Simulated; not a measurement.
## Lattice dynamics of Li(110) slab, 3 layers

The cell holds 3 atoms: 3 Li. Its edges and angles: a = 3.040 Å, b = 3.040 Å, c = 33.671 Å, α = 90.0°, β = 90.0°, γ = 65.1°. Vacuum lies along c.

```
method                                                  : DFT PBE, scalar-relativistic, plane waves, PAW
program                                                 : unnamed code
settings of one run                                     : cutoff 420 eV, 12×12×1 k-mesh, 4×4×1 q-mesh, Methfessel-Paxton occupations, smearing width 0.15 eV
cost                                                    : 4 runs, 2.1 min in all on 8 threads of Intel Xeon Platinum 8488C (Sapphire Rapids), shared host (the runs of this entry)
notes                                                   : Values taken over the cell’s volume include its vacuum. The program’s warnings: eigensolver not converged, symmetry narrowed by fft grid and vibrations at or below zero. With no gap, or one that is small against the smearing, the frequencies hang on the k mesh and the smearing, most of all near Kohn anomalies. In a sheet or slab the interpolated bending branch near Γ is rough, since the rotational sum rule isn’t imposed. A phonon run warned that its eigensolver left some bands unconverged in a pass. The starting cell was built on a prototype and not taken from a measurement. [rest of the remark cut]
space group after relaxation (within 0.01 Å)            : Cmmm
area per atom                                           : 2.79 Å²
electronic character                                    : no gap on this mesh
highest optical mode at the zone centre (no LO-TO term) : 304 cm⁻¹
lowest optical zone-centre mode                         : -62.6 cm⁻¹
lowest mode on the q mesh (acoustic modes at Γ apart)   : -62.6 cm⁻¹
highest frequency on the path or at a solved wavevector : 325 cm⁻¹
imaginary modes on the 4×4×1 q mesh                     : yes
```

Modes are clearly imaginary (beyond 10i cm⁻¹) at 3 of the 7 irreducible wavevectors, most at Γ (62.6i cm⁻¹), so this structure is not a minimum of the energy. The optical modes at Γ span -63 to 304 cm⁻¹ (negative means imaginary).

[Logs are printed without paths, hosts, clocks, repeated set-up lines and the standing remarks that a program may print on its own settings, such as how far it seeks lower states.]

[Hosts, paths, dates, database ids (printed as entryN), source tags and the programs' standing remarks are cut or masked in the printed files.]
